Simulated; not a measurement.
## CsI (model cell, started as zinc blende): from the cell to its phonons

Wanted: phonon frequencies of CsI (model cell, started as zinc blende) and what follows from them.

Program: an electronic-structure code. Level of theory: DFT PBEsol, scalar-relativistic, plane waves, norm-conserving pseudopotentials. Results are calculated unless marked as measured.

This is a report of a sequence of runs, with most program output left out.

The structure was built from a prototype and need not be the compound's stable phase.

## 1. The starting structure

It takes space group F-43m (No. 216, cubic). Conventional cell: a = 8.401 Å, b = 8.401 Å, c = 8.401 Å, α = 90.00°, β = 90.00°, γ = 90.00°. Nearest to Cs lie 4 I at 3.64 Å. Nearest to I lie 4 Cs at 3.64 Å. Farther neighbours and most contacts between anions are not listed.

## 2. Bringing the structure to rest

The cell and atoms are relaxed, since residual forces and stress would shift the frequencies.

The input, input.yaml:

```yaml
crystal:
  lattice:
    - [0.0, 4.20057, 4.20057]
    - [4.20057, 0.0, 4.20057]
    - [4.20057, 4.20057, 0.0]
  atoms:
    - { symbol: Cs, position: [0.0, 0.0, 0.0] }
    - { symbol: I, position: [0.25, 0.25, 0.25] }
kpoints:
  mp_grid: { grid: [4, 4, 4] }
hamiltonian:
  xc: pbesol
  pseudopotentials: { kind: nc }
scf:
  occupations: { method: gaussian, width: 0.02 }
output:
  forces: true
  stress: true
  eigenvalues: true
  write_density: true
  write_potential: true
  elf: true
  volumetric_format: npy
relax:
  adjacent_minimum: "off"
  f_tol: 0.005
  max_steps: 80
  cell: { stress_tol: 0.05 }
```

Command:

```bash
dft run input.yaml --threads 4 --pin off --max-ram 7168MiB --backend cpu --events-out ev --progress --plain --runs-dir out
```

The job ended after 8.3 s (4 threads of Intel Xeon Platinum 8488C (Sapphire Rapids), shared host; peak memory 0.66 GiB).

Relaxation path:

```
step  energy less that of the first step (eV)  largest force component (eV/Å)  pressure (GPa)  volume (Å³)
   1                                   0.0000                          0.0000            0.38       148.24
   2                                  -0.0051                          0.0000            0.24       150.87
   3                                  -0.0089                          0.0000            0.02       155.74
  4*                                  -0.0092                          0.0000            0.03       155.74
```

Relaxation steps marked * repeat the geometry before them on a plane-wave basis chosen anew for their cell, so energy and pressure can jump there.

Forces are held to the 24 operations that the run works with; a distortion that breaks them can't arise in this run.

```
conventional cell, symmetrised  before  after  change
                         a (Å)   8.401  8.541  +1.7 %
                         b (Å)   8.401  8.541  +1.7 %
                         c (Å)   8.401  8.541  +1.7 %
              volume (Å³/atom)   74.12  77.87  +5.1 %
```

Final coordinates:

```xyz
2
Lattice="0.0000 4.2703 4.2703 4.2703 0.0000 4.2703 4.2703 4.2703 0.0000" Properties=species:S:1:pos:R:3 pbc="T T T"
Cs    0.0000    0.0000    0.0000
I     2.1352    2.1352    2.1352
```

This step gave:

```yaml
pressure: 0.02584 GPa
gap_on_the_k_mesh: 3.843 eV
volume_per_atom: 77.87 Å³
direct_gap_on_mesh: 4.017 eV
```

Valence density in the ac plane of a cell with a along [110], b along [-110] and c along [001] of the cube at fractional y = 0.000, with atoms of Cs and I within 0.2 Å of it. It is the smooth field of the valence electrons, not physical close to the nuclei.

Values in units of 1e-1 e/Å³, 13 rows by 16 columns, each cell a mean:
```
7.9 5.4 0.7 0.8 0.9 0.6 3.5 8.8 7.9 5.4 0.7 0.8 0.9 0.6 3.5 8.8
5.5 1.7 1.5 4.1 4.5 2.0 1.3 4.7 5.5 1.7 1.5 4.1 4.5 2.0 1.3 4.7
0.5 0.6 3.3 5.2 4.4 4.5 0.8 0.5 0.5 0.6 3.3 5.2 4.4 4.5 0.8 0.5
0.1 0.4 3.6 4.4 3.3 4.7 0.7 0.1 0.1 0.4 3.6 4.4 3.3 4.7 0.7 0.1
0.0 0.2 1.7 5.1 5.5 2.4 0.4 0.1 0.0 0.2 1.7 5.1 5.5 2.4 0.4 0.1
0.0 0.1 0.4 1.2 1.3 0.6 0.1 0.0 0.0 0.1 0.4 1.2 1.3 0.6 0.1 0.0
0.0 0.0 0.1 0.2 0.2 0.1 0.0 0.0 0.0 0.0 0.1 0.2 0.2 0.1 0.0 0.0
0.0 0.0 0.0 0.0 0.0 0.0 0.0 0.0 0.0 0.0 0.0 0.0 0.0 0.0 0.0 0.0
0.0 0.0 0.0 0.0 0.0 0.0 0.0 0.0 0.0 0.0 0.0 0.0 0.0 0.0 0.0 0.0
0.1 0.0 0.0 0.0 0.0 0.0 0.0 0.1 0.1 0.0 0.0 0.0 0.0 0.0 0.0 0.1
1.0 0.3 0.0 0.0 0.0 0.0 0.2 0.8 1.0 0.3 0.0 0.0 0.0 0.0 0.2 0.8
7.8 2.4 0.2 0.0 0.0 0.1 1.5 6.9 7.8 2.4 0.2 0.0 0.0 0.1 1.5 6.9
6.1 6.2 0.5 0.1 0.1 0.3 4.0 7.9 6.1 6.2 0.5 0.1 0.1 0.3 4.0 7.9
```
Columns run along a (12.1 Å), rows up along c (8.5 Å), edges of the conventional cell, whose origin can differ from the input's. Atoms in or near the plane, at fractional coordinates: Cs at (0.50, 0.00), Cs at (0.00, 0.00), I at (0.75, 0.75), I at (0.25, 0.75).

Electrostatic potential energy in the ac plane of a cell with a along [110], b along [-110] and c along [001] of the cube at fractional y = 0.000, with atoms of Cs and I within 0.2 Å of it. With pseudopotentials it is smooth inside the atoms' cores, unlike the true potential.

Ten even steps from '0' (-86 eV) to '9' (6 eV), each cell a mean:
```
0058999999999973000589999999999730
2479999999999986324799999999999863
7889999989999998778899999899999987
9999998766899999999999987668999999
9999997312589999999999973125899999
9999986100379999999999861003799999
9999996200489999999999962004899999
9999998534789999999999985347899999
9999999878899999999999998788999999
9999999999999999999999999999999999
9999999999999999999999999999999999
9999999999999999999999999999999999
9999999999999999999999999999999999
9999999999999999999999999999999999
9999999999999999999999999999999999
9999999999999999999999999999999999
9999999999999999999999999999999999
9999999999999999999999999999999999
9999999999999999999999999999999999
9999999999999999999999999999999999
8899999999999999888999999999999998
5689999999999987556899999999999875
0268999999999984102689999999999841
0058999999999972000589999999999720
```
Columns run along a (12.1 Å; values clipped at the 3rd and 97th percentile), rows up along c (8.5 Å), edges of the conventional cell, whose origin can differ from the input's. Atoms in or near the plane, at fractional coordinates: Cs at (0.50, 0.00), Cs at (0.00, 0.00), I at (0.75, 0.75), I at (0.25, 0.75).

ELF in the ac plane of a cell with a along [110], b along [-110] and c along [001] of the cube at fractional y = 0.000, with atoms of Cs and I within 0.2 Å of it. It is the smooth field of the valence electrons, not physical close to the nuclei.

Ten even steps from '0' (0.00) to '9' (0.89), each cell a mean:
```
1698302566311698316983025663116983
7996115888731389879961158887313898
9972158999972158999721589999721589
8631389999996114786313899999961147
3102699735898401231026997358984012
0004899301799620000048993017996200
0015899412799730000158994127997300
0026899867998741000268998679987410
0025789999998630000257899999986300
0013578999886420000135789998864200
0001356787764210000013567877642100
0000124555432000000001245554320000
0000001222110000000000012221100000
0000000000000000000000000000000000
0000000000000000000000000000000000
0000000000000000000000000000000000
0000000000000000000000000000000000
0000000000000000000000000000000000
1000000000000000110000000000000001
5531000000000124555310000000001245
9875200000001468998752000000014689
9998400000002699999984000000026999
4899510010003799648995100100037996
0499500132002798104995001320027981
```
Columns run along a (12.1 Å), rows up along c (8.5 Å), edges of the conventional cell, whose origin can differ from the input's. Atoms in or near the plane, at fractional coordinates: Cs at (0.50, 0.00), Cs at (0.00, 0.00), I at (0.75, 0.75), I at (0.25, 0.75).

In this step the volume went from 74.12 to 77.87 Å³/atom.

## 3. Relaxing to small forces for the phonons

Phonons need a cell at rest on their own settings, so the relaxation is repeated with tight tolerances on forces and stress on the k mesh and occupations of the first response run.

input.yaml, the sections that differ from step 2:

```yaml
crystal:
  lattice:
    - [0.0, 4.2703026678, 4.2703026678]
    - [4.2703026678, 0.0, 4.2703026678]
    - [4.2703026678, 4.2703026678, 0.0]
  atoms:
    - { symbol: Cs, position: [0.0, 0.0, 0.0] }
    - { symbol: I, position: [0.25, 0.25, 0.25] }
scf:
  occupations: { method: fixed }
relax:
  adjacent_minimum: "off"
  f_tol: 0.001
  max_steps: 60
  cell: { stress_tol: 0.01 }
# kpoints, hamiltonian, output: as in step 2
```

The job ended after 9.9 s (4 threads; peak memory 0.7 GiB).

Step by step:

```
step  energy less that of the first step (eV)  largest force component (eV/Å)  pressure (GPa)  volume (Å³)
   1                                   0.0000                          0.0000            0.03       155.74
   2                                   0.0000                          0.0000            0.02       155.93
   3                                   0.0000                          0.0000            0.00       156.36
  4*                                   0.0000                          0.0000            0.00       156.36
```

Relaxation steps marked * repeat the geometry before them on a plane-wave basis chosen anew for their cell, so energy and pressure can jump there.

The run keeps the 24 symmetry operations that it works with, so distortions that break them were not tested.

```
conventional cell, symmetrised  before  after  change
                         a (Å)   8.541  8.552  +0.1 %
                         b (Å)   8.541  8.552  +0.1 %
                         c (Å)   8.541  8.552  +0.1 %
              volume (Å³/atom)   77.87  78.18  +0.4 %
```

The relaxed structure:

```xyz
2
Lattice="0.0000 4.2760 4.2760 4.2760 0.0000 4.2760 4.2760 4.2760 0.0000" Properties=species:S:1:pos:R:3 pbc="T T T"
Cs    0.0000    0.0000    0.0000
I     2.1380    2.1380    2.1380
```

This step gave:

```
pressure           : 4.80e-4 GPa
gap on the k-mesh  : 3.839 eV
volume per atom    : 78.18 Å³
direct gap on mesh : 4.011 eV
```

ELF in the ac plane of a cell with a along [110], b along [-110] and c along [001] of the cube at fractional y = 0.000, with atoms of Cs and I within 0.2 Å of it. It is the smooth field of the valence electrons, not physical close to the nuclei.

Ten even steps from '0' (0.00) to '9' (0.89), each cell a mean:
```
1698302566311698316983025663116983
7996115888731389879961158887313898
9972158999972158999721589999721589
8631389999996114786313899999961147
3102699735898401231026997358984012
0004899301799620000048993017996200
0015899412799730000158994127997300
0026899867998741000268998679987410
0025789999998630000257899999986300
0013578999886420000135789998864200
0001356787764210000013567877642100
0000124555432000000001245554320000
0000001222110000000000012221100000
0000000000000000000000000000000000
0000000000000000000000000000000000
0000000000000000000000000000000000
0000000000000000000000000000000000
0000000000000000000000000000000000
1000000000000000110000000000000001
5531000000000124555310000000001245
9875200000001468998752000000014689
9998400000002699999984000000026999
4899510010003799648995100100037996
0499500132002798104995001320027981
```
Columns run along a (12.1 Å), rows up along c (8.6 Å), edges of the conventional cell, whose origin can differ from the input's. Atoms in or near the plane, at fractional coordinates: Cs at (0.50, 0.00), Cs at (0.00, 0.00), I at (0.75, 0.75), I at (0.25, 0.75).

Valence density in the ac plane of a cell with a along [110], b along [-110] and c along [001] of the cube at fractional y = 0.000, with atoms of Cs and I within 0.2 Å of it. It is the smooth field of the valence electrons, not physical close to the nuclei.

Ten even steps from '0' (0.0 e/Å³) to '9' (1.1 e/Å³), each cell a mean:
```
2793100000000269427931000000002694
9962000111100148999620001111001489
7521012333210014675210123332100146
2110124555531001221101245555310012
0000135534642000000001355346420000
0000136301552000000001363015520000
0000135312552000000001353125520000
0000125555531000000001255555310000
0000012455320000000000124553200000
0000001222100000000000012221000000
0000000000000000000000000000000000
0000000000000000000000000000000000
0000000000000000000000000000000000
0000000000000000000000000000000000
0000000000000000000000000000000000
0000000000000000000000000000000000
0000000000000000000000000000000000
0000000000000000000000000000000000
0000000000000000000000000000000000
1000000000000000010000000000000000
4310000000000012343100000000000123
9841000000000026998410000000000269
6983000000000159769830000000001597
0694100000000279206941000000002792
```
Columns run along a (12.1 Å), rows up along c (8.6 Å), edges of the conventional cell, whose origin can differ from the input's. Atoms in or near the plane, at fractional coordinates: Cs at (0.50, 0.00), Cs at (0.00, 0.00), I at (0.75, 0.75), I at (0.25, 0.75).

Electrostatic potential energy in the ac plane of a cell with a along [110], b along [-110] and c along [001] of the cube at fractional y = 0.000, with atoms of Cs and I within 0.2 Å of it. With pseudopotentials it is smooth inside the atoms' cores, unlike the true potential.

Ten even steps from '0' (-86 eV) to '9' (6 eV), each cell a mean:
```
0058999999999973000589999999999730
2479999999999986324799999999999863
7889999989999998778899999899999987
9999998766899999999999987668999999
9999997312589999999999973125899999
9999986100379999999999861003799999
9999996200489999999999962004899999
9999998534789999999999985347899999
9999999878899999999999998788999999
9999999999999999999999999999999999
9999999999999999999999999999999999
9999999999999999999999999999999999
9999999999999999999999999999999999
9999999999999999999999999999999999
9999999999999999999999999999999999
9999999999999999999999999999999999
9999999999999999999999999999999999
9999999999999999999999999999999999
9999999999999999999999999999999999
9999999999999999999999999999999999
8899999999999999888999999999999998
5689999999999987556899999999999875
0268999999999984102689999999999841
0058999999999972000589999999999720
```
Columns run along a (12.1 Å; values clipped at the 3rd and 97th percentile), rows up along c (8.6 Å), edges of the conventional cell, whose origin can differ from the input's. Atoms in or near the plane, at fractional coordinates: Cs at (0.50, 0.00), Cs at (0.00, 0.00), I at (0.75, 0.75), I at (0.25, 0.75).

The forces vanish by symmetry and the pressure is 0.000 GPa, within the tolerances set. The cell now holds 78.18 Å³/atom.

## 4. Zone-centre response

The zone centre comes first: it holds the modes that light can see, as far as symmetry allows. The response to a homogeneous field gives the Born charges and the dielectric tensor, and its change with displacement the Raman tensors.

input.yaml, the sections that differ from step 3:

```yaml
crystal:
  lattice:
    - [0.0, 4.2759756431, 4.2759756431]
    - [4.2759756431, 0.0, 4.2759756431]
    - [4.2759756431, 4.2759756431, 0.0]
  atoms:
    - { symbol: Cs, position: [0.0, 0.0, 0.0] }
    - { symbol: I, position: [0.25, 0.25, 0.25] }
output:
  eigenvalues: true
phonons:
  method: dfpt
  dielectric: true
  rigid_motions: translations
  raman: true
# kpoints, hamiltonian, scf: as in step 3
# relax: removed
```

The job ended after 1.8 min (4 threads; peak memory 1.8 GiB; 6.3 min of CPU time).

Numbers from this step:

* sum-rule residual before enforcement: 7.77e-5 eV/Å²
* miss of the charge sum rule: 5.09e-4 e
* estimated error of the dielectric tensor: 0.004030
* estimated error of the Born charges: 0.009777 e
* point group: -43m
* highest optical mode at the zone centre (no LO-TO term): 65.89 cm⁻¹
* lowest optical zone-centre mode: 65.89 cm⁻¹
* mean high-frequency dielectric constant: 2.199
* largest Born charge (third of the trace): 1.097 e
* mean static dielectric constant: 3.543
* top of the zone-centre spectrum with the field: 83.63 cm⁻¹

Without the LO-TO term. Patterns of degenerate modes are one choice out of their space. The modes at Γ (shares of kinetic energy by element, %):

```
mode  frequency (cm⁻¹)  symmetry  Cs %  I %
   1               0.0  acoustic    51   49
   2               0.0  acoustic    51   49
   3               0.0  acoustic    51   49
   4              65.9        T2    49   51
   5              65.9        T2    49   51
   6              65.9        T2    49   51
```

Displacements in mode 6 (65.9 cm⁻¹), the largest set to 1:
```
Cs1  0.00  0.09 -0.95
I2   0.00 -0.09  1.00
```

Optical modes at the zone centre, without and with the macroscopic field of the longitudinal modes; each column is sorted by frequency, so a row need not hold one and the same mode. Modes with and without the field, by row:

```
rank among optical modes  no field (cm⁻¹)  q along (1, 0, 0) (cm⁻¹)
                       1             65.9                      65.9
                       2             65.9                      65.9
                       3             65.9                      83.6
```

Born charge (rows field, columns displacement) (e), principal values of the symmetric part by kind of site:

```
atom  atoms with these values    low  middle   high   mean
 Cs1                        1   1.10    1.10   1.10   1.10
  I2                        1  -1.10   -1.10  -1.10  -1.10
```

In full for I2:

```
-1.10  0.00  0.00
 0.00 -1.10  0.00
 0.00  0.00 -1.10
```

High-frequency dielectric tensor:

```
2.20 0.00 0.00
0.00 2.20 0.00
0.00 0.00 2.20
```

Static dielectric tensor (ions relaxed, fixed cell):

```
3.54 0.00 0.00
0.00 3.54 0.00
0.00 0.00 3.54
```

Transverse modes. Infrared lines, with heights relative to the strongest:

```
position (cm⁻¹)  label  relative intensity
             66     T2                 100
```

Activity x (w_L - w)^4 (n + 1)/w, 532 nm, 300 K; modes without the macroscopic field alone. Lines of the Raman spectrum (strongest = 100):

```
position (cm⁻¹)  label  relative intensity
             66     T2                 100
```

Static second-order susceptibility (pm/V), twice the coefficient d of second-harmonic generation. Second order susceptibility, by row:

```
field along  xx  yy  zz    yz    xz    xy
          x   0   0   0  7.05     0     0
          y   0   0   0     0  7.05     0
          z   0   0   0     0     0  7.05
```

Before it was imposed, the acoustic sum rule was missed by 7.8e-5 eV/Å² and the charge sum rule by 5.1e-4 e. Small misses are needed for a sound result but don't prove that mesh and cutoff are converged. The lowest optical mode is real, 65.9 cm⁻¹.

(Part 1 of 2 ends here.)

[Logs are printed without paths, hosts, clocks, repeated set-up lines and the standing remarks that a program may print on its own settings, such as how far it seeks lower states.]

[Hosts, paths, dates, database ids (printed as entryN), source tags and the programs' standing remarks are cut or masked in the printed files.]
